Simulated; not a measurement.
# NiS2 monolayer (2H): vibrational entropy S against temperature, fitted and tested on a withheld row

System: NiS2 monolayer (2H), 1 Ni and 2 S in the cell. Cell as run: a = 3.534, b = 3.534, c = 30.000 Å, angles 90.0, 90.0, 120.0°, 3 atoms. From the study “NiS2 monolayer (2H): from the cell to its phonons”.

Method: DFT PBE, scalar-relativistic, plane waves, PAW. Settings shared by all rows: cutoff 420 eV, 18×18×1 k-mesh, 6×6×1 q-mesh, Methfessel-Paxton occupations, smearing width 0.2 eV. This run has no spin polarisation, although Ni can carry a moment. Values taken over the cell's volume include its vacuum. The program's warnings: eigensolver not converged. The phonon runs are without spin polarisation, although Ni often carries a moment. In a sheet or slab the interpolated bending branch near Γ is rough, since the rotational sum rule isn't imposed. A phonon run warned that its eigensolver left some bands unconverged in a pass. The starting cell was built on a prototype and not taken from a measurement. These are harmonic frequencies at zero temperature: anharmonic shifts, linewidths and thermal expansion are left out.

Harmonic thermodynamic functions per atom, from the density of states. Interpolated from a 6×6×1 q mesh.

The table, with one value held back:

```tsv
temperature (K)	vibrational entropy S (J/mol-atom/K)
0	0.00
100	11.47
200	24.04
300	32.98
400	39.71
500	45.06
600	49.49
700	?
800	56.54
900	59.45
1000	62.05
```

Q: What vibrational entropy S should the row at temperature = 700 K hold? Fit a suitable law to the other rows.

**Law.** At high temperature the harmonic entropy is S = 3R [ln(T/θ₀) + 1] + b/T², with kθ₀ the geometric mean of ħω, so S − 3R ln T is a straight line in 1/T² (3R = 24.943 J/(mol K), T in K). Only rows from 300 K up are used. In symbols, S − 3R ln T = c0 + c1 (10⁴/T²), with vibrational entropy S in J/mol-atom/K.

**Fit.** Least squares on 7 rows: the means are 0.0399084 for 10⁴/T² and -109.961 for S − 3R ln T; the sums about the means are Sxx = 0.00797109 and Sxy = 0.0757743. So c1 = Sxy/Sxx = 9.5062 and c0 = -109.961 − c1 × 0.0399084 = -110.341.

```tsv
temperature (K)	10⁴/T²	S − 3R ln T	computed	fit	computed − fit
300	0.11111	-109.2917	32.98	32.987	-0.007
400	0.0625	-109.7375	39.71	39.701	0.009
500	0.04	-109.9535	45.06	45.053	0.007
600	0.027778	-110.0712	49.49	49.484	0.006
800	0.015625	-110.1969	56.54	56.544	-0.004
900	0.012346	-110.2249	59.45	59.451	-0.001
1000	0.01	-110.2529	62.05	62.057	-0.007
```

The intercept is 3R (1 − ln θ₀), so θ₀ = exp(1 − c0/3R) = 227 K, or 158 cm⁻¹.

**Prediction.** At temperature = 700 K, 10⁴/T² = 0.020408, the fit gives S − 3R ln T = -110.1470, so the law predicts 53.259 J/mol-atom/K. The computed value is 53.26 J/mol-atom/K, within one unit of its last digit of the prediction. The row lies between fitted rows, so this is an interpolation.

Run time: 18 min on 4 threads of Arm Neoverse V2, shared host (DFPT phonons, PBE, NiS2, 3 atoms, k-mesh 18×18×1, cutoff 420 eV, q-mesh 6×6×1).

[Logs are printed without paths, hosts, clocks, repeated set-up lines and the standing remarks that a program may print on its own settings, such as how far it seeks lower states.]

[Hosts, paths, dates, database ids (printed as entryN), source tags and the programs' standing remarks are cut or masked in the printed files.]
